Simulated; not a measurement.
## Thickness series of a Cd/SiC/TaN junction

Wanted: T(E), the conductance and its decay constant for Cd/SiC/TaN. The lower electrode is Cd hcp(0001), the upper one TaN rock salt(111); the barrier is SiC zinc blende(111) (whole bilayers). In the first transport cell, after relaxation, the nearest pair of electrode and barrier is Cd–C at 2.25 Å, along the normal, at the lower face and Ta–Si at 2.99 Å, at a slant, at the upper one. All share a net of side 3.097 Å, which strains the lower electrode by +2.2 %, the upper one by -0.9 % and the barrier by +0.0 %, against typed lattice constants near PBE's. The first steps treat the bulk electrodes alone.

Calculated with an electronic-structure code; PBE DFT, plane waves, PAW files, in the first sound run; inputs show where later runs differ.

## Step 1: The structure

It takes space group P6_3/mmc (No. 194, hexagonal). The conventional cell has a = 3.097 Å, b = 3.097 Å, c = 5.612 Å, α = 90.00°, β = 90.00°, γ = 120.00°. Cd has 12 Cd at 3.10 to 3.33 Å nearest.

As a file:

```cif
data_structure
_symmetry_space_group_name_H-M 'P 1'
_symmetry_Int_Tables_number 1
_cell_length_a 3.0970
_cell_length_b 3.0970
_cell_length_c 5.6118
_cell_angle_alpha 90.000
_cell_angle_beta 90.000
_cell_angle_gamma 120.000
_cell_volume 46.61
loop_
_atom_site_label
_atom_site_type_symbol
_atom_site_fract_x
_atom_site_fract_y
_atom_site_fract_z
_atom_site_occupancy
Cd1 Cd 0.00000 0.00000 0.00000 1
Cd2 Cd 0.33333 0.66667 0.50000 1
```

## Step 2: The strained electrode, 2 atoms, electrode Cd hcp(0001)

The electrode is held to the junction's net and relaxed along the normal; its spacing is used for the ideal lead layers.

Contents of input.yaml:

```yaml
crystal:
  lattice:
    - [3.097, 0.0, 0.0]
    - [-1.5485, 2.6820806755, 0.0]
    - [0.0, 0.0, 5.6117722772]
  atoms:
    - { symbol: Cd, position: [0.0, 0.0, 0.0] }
    - { symbol: Cd, position: [0.3333333333, 0.6666666667, 0.5] }
kpoints:
  mp_grid: { grid: [12, 12, 6] }
scf:
  occupations: { method: fermi_dirac, width: 0.1 }
  max_iter: 150
hamiltonian:
  xc: pbe
relax:
  f_tol: 0.01
  max_steps: 40
  cell: { fix: [a, b, angles] }
```

On the command line:

```sh
$ dft run input.yaml --threads 4 --pin off --max-ram 10240MiB --backend cpu --events-out ev --progress --plain --runs-dir out
```

Numbers of over 12 decimals in the logs are rounded to 6 here.

The program printed:

```text
Engine: dft, aarch64-unknown-linux-gnu
Pseudopotentials: kind: paw
Pseudopotential: Cd, paw, valence charge 20, recommended cutoff 420 eV (normal), Cd.paw
Functional definition: PBE
  parameter kappa = 0.804
  parameter beta = 0.066725
  exchange = pbe_x(kappa = kappa, mu = beta*pi^2/3)
  correlation = pbe_c(beta = beta)
Crystal: 2 atoms, lattice volume = 46.614 Å³
Basis set: ecut = 420 eV, 907 PW (Γ), exchange–correlation on 48×48×80 points (8 copies of the dense FFT grid, shifted against one another)
Bands: 24, of which v1, the nominal top of the filled ones, is band 20 counted from 1 (19 counted from 0)
Symmetry: 24 space group operations
Space group: P63/mmc (ITA 194), of the structure as read, at distance tolerance 3.6e-5 Å
k-points: 76 of 864
Non-local potential: Cd, projectors of the file, l = 0: 3, l = 1: 2, l = 2: 2, l = 3: 1
PAW form: soft (Blöchl's): semilocal exchange-correlation on the pseudo side does not see the compensation charge
PAW one-centre angular grid: Cd, 590 points (default); XC on 64 Gauss nodes
Initial density: superposition of atomic densities (neutral atoms: chi_scale 0, normalization atom), corrected by the library's trained network
Initial wavefunctions: pseudopotential atomic-orbital guess
Functional: x = pbe(κ = 0.804, μ = 0.219515), c = pbe(β = 0.066725)
SCF iter   1: F=—  HF=-16508.894528 eV  |F-HF|=—  |Δ(HF+E_count)|=         —  Δρ=6.00e-4  dr2=1.10e-4  ethr=1.77e-3  ⟨swp⟩=5.6  Hψ=6995  notcnv=0
preconditioner: auto → Kerker (q_TF=auto, 2.660 Å⁻¹)  [metal: Δε(μ)=0.010 eV  Ē_g=12.778 eV  σ=0.100 eV  W_gap=0.02  n_scr=22 (ndim 8)  ℏωp=26.6 eV  f_vac=0.000  D(μ)=1.02/eV (n_scr^D=2)]
SCF iter   2: F=—  HF=-16508.895104 eV  |F-HF|=—  |Δ(HF+E_count)|=   5.76e-4  Δρ=3.83e-4  dr2=4.83e-5  ethr=2.75e-7  ⟨swp⟩=2.4  Hψ=4010  notcnv=0
SCF iter   3: F=—  HF=-16508.895152 eV  |F-HF|=—  |Δ(HF+E_count)|=   4.77e-5  Δρ=6.11e-5  dr2=1.80e-6  ethr=1.21e-7  ⟨swp⟩=2.0  Hψ=2752  notcnv=0
SCF iter   4: F=—  HF=-16508.895151 eV  |F-HF|=—  |Δ(HF+E_count)|=   1.96e-7  Δρ=4.01e-5  dr2=4.32e-7  ethr=4.50e-9  ⟨swp⟩=2.1  Hψ=3092  notcnv=0
iter 5 did not close the SCF: its close was put off for the readings that it lacked (scf_convergence_deferred on its scf_iter line)
SCF iter   5: F=-16508.895151 eV  HF=-16508.895151 eV  |F-HF|=3.16e-8  |Δ(HF+E_count)|=   1.18e-7  Δρ=1.21e-5  dr2=4.01e-8  ethr=1.08e-9  ⟨swp⟩=2.2  Hψ=2983  notcnv=0
SCF iter   6: F=-16508.895151 eV  HF=-16508.895151 eV  |F-HF|=7.64e-11  |Δ(HF+E_count)|=   3.71e-8  Δρ=2.66e-6  dr2=2.79e-9  ethr=1.00e-10  ⟨swp⟩=1.9  Hψ=6083  notcnv=0
SCF 1 converged in 6 iterations: F = -16508.895151 eV  dr2 = 2.79e-9
  greatest PAW one-centre occupation: 1.000 electrons in one spin orbital (limit 2), on the Cd atom at site 1 (counted from 0), in its partial waves of l = 0
relax step   1: F+E_penalty+E_count = -16508.89515131 eV  Δ(F+E_penalty+E_count) = +0.000e0 eV  max|allowed force component| = 1.295e-16 eV/Å  Δτ_max = 0.0000 Å  P = -0.816 GPa  Ω = 46.614 Å³  fix = [a, b, alpha, beta, gamma]  reactions: a -1.506, b -1.506 GPa  (6 SCF iters, dr2 threshold 1.00e-7 eV, accepted)
Crystal: 2 atoms, lattice volume = 46.876 Å³
Basis set: ecut = 420 eV, 919 PW (Γ), exchange–correlation on 48×48×80 points (8 copies of the dense FFT grid, shifted against one another)
Initial density: handed on by an earlier stage of this run
Initial wavefunctions: those handed on with the density
iter 1 solved again at ethr=1.06e-7 eV; its pass at ethr=3.10e-3 eV (dr2=4.23e-5 eV) is discarded
SCF iter   1: F=—  HF=-16508.895915 eV  |F-HF|=—  |Δ(HF+E_count)|=         —  Δρ=2.17e-4  dr2=2.82e-5  ethr=1.06e-7  ⟨swp⟩=3.2  Hψ=9503  notcnv=0
preconditioner: auto → Kerker (q_TF=auto, 2.657 Å⁻¹)  [metal: Δε(μ)=0.040 eV  Ē_g=12.756 eV  σ=0.100 eV  W_gap=0.10  n_scr=22 (ndim 8)  ℏωp=26.6 eV  f_vac=0.000  D(μ)=0.97/eV (n_scr^D=2)]
SCF iter   2: F=—  HF=-16508.895925 eV  |F-HF|=—  |Δ(HF+E_count)|=   9.51e-6  Δρ=1.20e-4  dr2=1.01e-5  ethr=7.05e-8  ⟨swp⟩=2.1  Hψ=2588  notcnv=0
SCF iter   3: F=—  HF=-16508.895924 eV  |F-HF|=—  |Δ(HF+E_count)|=   1.13e-6  Δρ=4.65e-5  dr2=1.61e-6  ethr=2.53e-8  ⟨swp⟩=1.0  Hψ=1837  notcnv=0
SCF iter   4: F=-16508.895924 eV  HF=-16508.895924 eV  |F-HF|=2.43e-8  |Δ(HF+E_count)|=   9.10e-8  Δρ=1.12e-5  dr2=6.11e-8  ethr=5.00e-10  ⟨swp⟩=2.2  Hψ=6456  notcnv=0
SCF 2 converged in 4 iterations: F = -16508.895924 eV  dr2 = 6.11e-8
relax step   2: F+E_penalty+E_count = -16508.89592359 eV  Δ(F+E_penalty+E_count) = -7.723e-4 eV  max|allowed force component| = 1.110e-16 eV/Å  Δτ_max = 0.0000 Å  P = -1.009 GPa  Ω = 46.876 Å³  energy of the carried Pulay correction = -9.728e-5 eV  fix = [a, b, alpha, beta, gamma]  reactions: a -1.760, b -1.760 GPa  (4 SCF iters, dr2 threshold 2.00e-7 eV, accepted)
Crystal: 2 atoms, lattice volume = 48.684 Å³
Basis set: ecut = 420 eV, 943 PW (Γ), exchange–correlation on 48×48×80 points (8 copies of the dense FFT grid, shifted against one another)
iter 1 solved again at ethr=2.34e-6 eV; its pass at ethr=3.10e-3 eV (dr2=9.36e-4 eV) is discarded
SCF iter   1: F=—  HF=-16508.894476 eV  |F-HF|=—  |Δ(HF+E_count)|=         —  Δρ=1.29e-3  dr2=1.11e-3  ethr=2.34e-6  ⟨swp⟩=2.2  Hψ=10228  notcnv=0
preconditioner: auto → Kerker (q_TF=auto, 2.640 Å⁻¹)  [metal: Δε(μ)=0.091 eV  Ē_g=12.611 eV  σ=0.100 eV  W_gap=0.22  n_scr=22 (ndim 8)  ℏωp=26.1 eV  f_vac=0.000  D(μ)=0.71/eV (n_scr^D=2)]
SCF iter   2: F=—  HF=-16508.894298 eV  |F-HF|=—  |Δ(HF+E_count)|=   1.78e-4  Δρ=7.07e-4  dr2=4.07e-4  ethr=2.34e-6  ⟨swp⟩=2.1  Hψ=2606  notcnv=0
SCF iter   3: F=—  HF=-16508.894239 eV  |F-HF|=—  |Δ(HF+E_count)|=   5.91e-5  Δρ=2.79e-4  dr2=6.52e-5  ethr=1.02e-6  ⟨swp⟩=1.4  Hψ=2207  notcnv=0
SCF iter   4: F=—  HF=-16508.894233 eV  |F-HF|=—  |Δ(HF+E_count)|=   6.18e-6  Δρ=6.79e-5  dr2=2.29e-6  ethr=1.63e-7  ⟨swp⟩=2.0  Hψ=2722  notcnv=0
SCF iter   5: F=-16508.894233 eV  HF=-16508.894233 eV  |F-HF|=6.37e-9  |Δ(HF+E_count)|=   2.50e-7  Δρ=1.68e-5  dr2=9.76e-8  ethr=5.00e-10  ⟨swp⟩=2.4  Hψ=6445  notcnv=0
SCF 3 converged in 5 iterations: F = -16508.894233 eV  dr2 = 9.76e-8
relax step   3: F+E_penalty+E_count = -16508.89423292 eV  Δ(F+E_penalty+E_count) = +1.691e-3 eV  max|allowed force component| = 7.401e-17 eV/Å  Δτ_max = 0.0000 Å  P = -2.146 GPa  Ω = 48.684 Å³  energy of the carried Pulay correction = -7.448e-4 eV  fix = [a, b, alpha, beta, gamma]  (5 SCF iters, dr2 threshold 2.00e-7 eV, rejected (line search))
[...]
relax step   4: F+E_penalty+E_count = -16508.89705139 eV  Δ(F+E_penalty+E_count) = -1.128e-3 eV  max|allowed force component| = 3.701e-17 eV/Å  Δτ_max = 0.0000 Å  P = -1.478 GPa  Ω = 47.558 Å³  energy of the carried Pulay correction = -3.460e-4 eV  fix = [a, b, alpha, beta, gamma]  reactions: a -2.273, b -2.273 GPa  (8 SCF iters, accepted)
[...]
relax step   5: F+E_penalty+E_count = -16508.89705436 eV  Δ(F+E_penalty+E_count) = -2.979e-6 eV  max|allowed force component| = 7.401e-17 eV/Å  Δτ_max = 0.0000 Å  P = -1.565 GPa  Ω = 47.693 Å³  energy of the carried Pulay correction = -3.947e-4 eV  fix = [a, b, alpha, beta, gamma]  reactions: a -2.352, b -2.352 GPa  (4 SCF iters, dr2 threshold 3.13e-8 eV, accepted)
Initial wavefunctions: pseudopotential atomic-orbital guess (no wavefunctions were taken with the density)
iter 1 solved again at ethr=4.08e-9 eV; its pass at ethr=3.10e-3 eV (dr2=1.63e-6 eV) is discarded
SCF iter   1: F=—  HF=-16508.897417 eV  |F-HF|=—  |Δ(HF+E_count)|=         —  Δρ=7.01e-5  dr2=4.31e-7  ethr=4.08e-9  ⟨swp⟩=3.5  Hψ=11944  notcnv=0
preconditioner: auto → Kerker (q_TF=auto, 2.649 Å⁻¹)  [metal: Δε(μ)=0.023 eV  Ē_g=12.679 eV  σ=0.100 eV  W_gap=0.06  n_scr=22 (ndim 8)  ℏωp=26.3 eV  f_vac=0.000  D(μ)=0.82/eV (n_scr^D=2)]
SCF iter   2: F=—  HF=-16508.897423 eV  |F-HF|=—  |Δ(HF+E_count)|=   5.84e-6  Δρ=3.36e-5  dr2=9.76e-8  ethr=1.08e-9  ⟨swp⟩=2.8  Hψ=3786  notcnv=0
SCF iter   3: F=—  HF=-16508.897423 eV  |F-HF|=—  |Δ(HF+E_count)|=   9.96e-8  Δρ=8.86e-6  dr2=1.05e-8  ethr=2.44e-10  ⟨swp⟩=2.8  Hψ=3243  notcnv=0
SCF iter   4: F=—  HF=-16508.897423 eV  |F-HF|=—  |Δ(HF+E_count)|=   6.19e-9  Δρ=8.83e-7  dr2=4.13e-10  ethr=2.62e-11  ⟨swp⟩=2.0  Hψ=2710  notcnv=0
SCF iter   5: F=—  HF=-16508.897423 eV  |F-HF|=—  |Δ(HF+E_count)|=  4.00e-11  Δρ=2.30e-7  dr2=3.77e-11  ethr=1.03e-12  ⟨swp⟩=2.7  Hψ=3216  notcnv=0
SCF iter   6: F=-16508.897423 eV  HF=-16508.897423 eV  |F-HF|=3.64e-12  |Δ(HF+E_count)|=  3.64e-12  Δρ=4.27e-8  dr2=6.86e-13  ethr=1.00e-12  ⟨swp⟩=5.0  Hψ=6510  notcnv=0
SCF 6 converged in 6 iterations: F = -16508.897423 eV  dr2 = 6.86e-13
relax step   6: F+E_penalty+E_count = -16508.89742338 eV  Δ(F+E_penalty+E_count) = -3.690e-4 eV  max|allowed force component| = 6.939e-17 eV/Å  Δτ_max = 0.0000 Å  P = -1.569 GPa  Ω = 47.693 Å³  fix = [a, b, alpha, beta, gamma]  reactions: a -2.354, b -2.354 GPa  stress off target by 1.79e-3 GPa on what of the cell is left free  SCF on the basis re-selected at this cell (its energy is not comparable with the rows above)  (6 SCF iters)
basis re-selected at this cell: Δ(F+E_penalty+E_count) = -3.690e-4 eV, ΔP = -0.004 GPa vs the last step (what re-selecting the basis moved, of the pressure what is left beyond the Pulay correction that the steps carried, after the strain that the cell walked since its last selection, with what the two solves' SCF thresholds leave and, on support functions, any second-order correction that the steps lacked; it is no m [...]
SCF converged after 6 iterations
Free energy (F): -16508.897423 eV
Harris-Foulkes:  -16508.897423 eV  (|F-HF|=3.64e-12)
Internal energy: -16508.871415 eV  (E = F + TS)
E sigma→0 (E₀):  -16508.884419 eV
Entropy (-TS):   -0.026008 eV (-13.004 meV/atom)
Fermi energy:    12.956690 eV
--- Per-component energies (eV) ---
  E_band       = -852.272539
  E_kinetic    = 1008.642816
  E_local      = -6193.532760  (includes V_loc(G=0)·N_el)
  E_nonlocal   = 64.311119
  E_hartree    = 2894.513634
  E_xc         = -353.513885
  E_vxc        = -443.306005  (∫ρ·V_xc dr)
  E_paw        = -8164.525958  (= ΣΔE_a)
  E_vpaw       = -1077.414969  (= ΣTr[D̂ρ^β])
  E_aug_tail   = 0.000025  (compensation charges beyond the density's cutoff)
  E_ewald      = -5764.766406
  E_smearing   = -0.026008  (= −TS)
  E_closure    = 0.000000  (closes the sum)
  Σ components = -16508.897423   (vs F -16508.897423, Δ=0.00e0)
--- Forces (eV/Å), atoms counted from 1 ---
  atom   1  Cd     0.00000000     0.00000000     0.00000000
  atom   2  Cd     0.00000000    -0.00000000     0.00000000
  max |Σ_I F_I| component: 9.25e-18 eV/Å
--- Stress (GPa, compression-positive) ---
       -2.354364      -0.000000       0.000000
        0.000000      -2.354364       0.000000
        0.000000       0.000000       0.001790
  P = ⅓ Tr σ = -1.5690 GPa (-15.690 kbar)
--- Relaxed structure (5 steps of the walk, 4 accepted, 1 SCFs on fresh bases) ---
  F+E_penalty+E_count = -16508.89742338 eV   max|allowed force component| = 6.939e-17 eV/Å   (the final SCF, on the basis selected at the relaxed cell)
  cell:  # Å, volume = 47.6933 Å³
    - [3.097000, 0, 0.0]
    - [-1.548500, 2.682081, 0.0]
    - [0.0, 0.0, 5.741746]
  atoms:
    - { symbol: Cd, position: [9.251858539620045e-18, -5.088522196306338e-17, 0.0] }
    - { symbol: Cd, position: [0.333333, 0.666667, 0.5] }
```

Elapsed: 10 s, on 4 threads of Arm Neoverse N1, shared host; peak memory 0.38 GiB.

Relaxation path:

| step | energy less that of the first step (eV) | largest force component (eV/Å) | pressure (GPa) | volume (Å³) |
| --- | --- | --- | --- | --- |
| 1 | 0.0000 | 0.0000 | -0.82 | 46.61 |
| 2 | -0.0008 | 0.0000 | -1.01 | 46.88 |
| 3 | 0.0009 | 0.0000 | -2.15 | 48.68 |
| 4 | -0.0019 | 0.0000 | -1.48 | 47.56 |
| 5 | -0.0019 | 0.0000 | -1.57 | 47.69 |
| 6* | -0.0023 | 0.0000 | -1.57 | 47.69 |

Relaxation steps marked * repeat the geometry before them on a plane-wave basis chosen anew for their cell, so energy and pressure can jump there. Relaxation step 3 was tried and not accepted.

Forces are held to the 24 operations that the run works with; a distortion that breaks them can't arise in this run.

| conventional cell, symmetrised | before | after | change |
| --- | --- | --- | --- |
| a (Å) | 3.097 | 3.097 | -0.0 % |
| b (Å) | 3.097 | 3.097 | -0.0 % |
| c (Å) | 5.612 | 5.742 | +2.3 % |
| volume (Å³/atom) | 23.31 | 23.85 | +2.3 % |

The relaxed structure:

```xyz
2
Lattice="3.0970 0.0000 0.0000 -1.5485 2.6821 0.0000 0.0000 0.0000 5.7417" Properties=species:S:1:pos:R:3 pbc="T T T"
Cd    0.0000    0.0000    0.0000
Cd    0.0000    1.7881    2.8709
```

This step gave:

| Item | Value |
| --- | --- |
| free energy | -16508.8974 eV |
| Fermi energy | 12.96 eV |
| pressure | -1.569 GPa |

[end of part 1 of 7]

[Logs are printed without paths, hosts, clocks, repeated set-up lines and the standing remarks that a program may print on its own settings, such as how far it seeks lower states.]

[Hosts, paths, dates, database ids (printed as entryN), source tags and the programs' standing remarks are cut or masked in the printed files.]
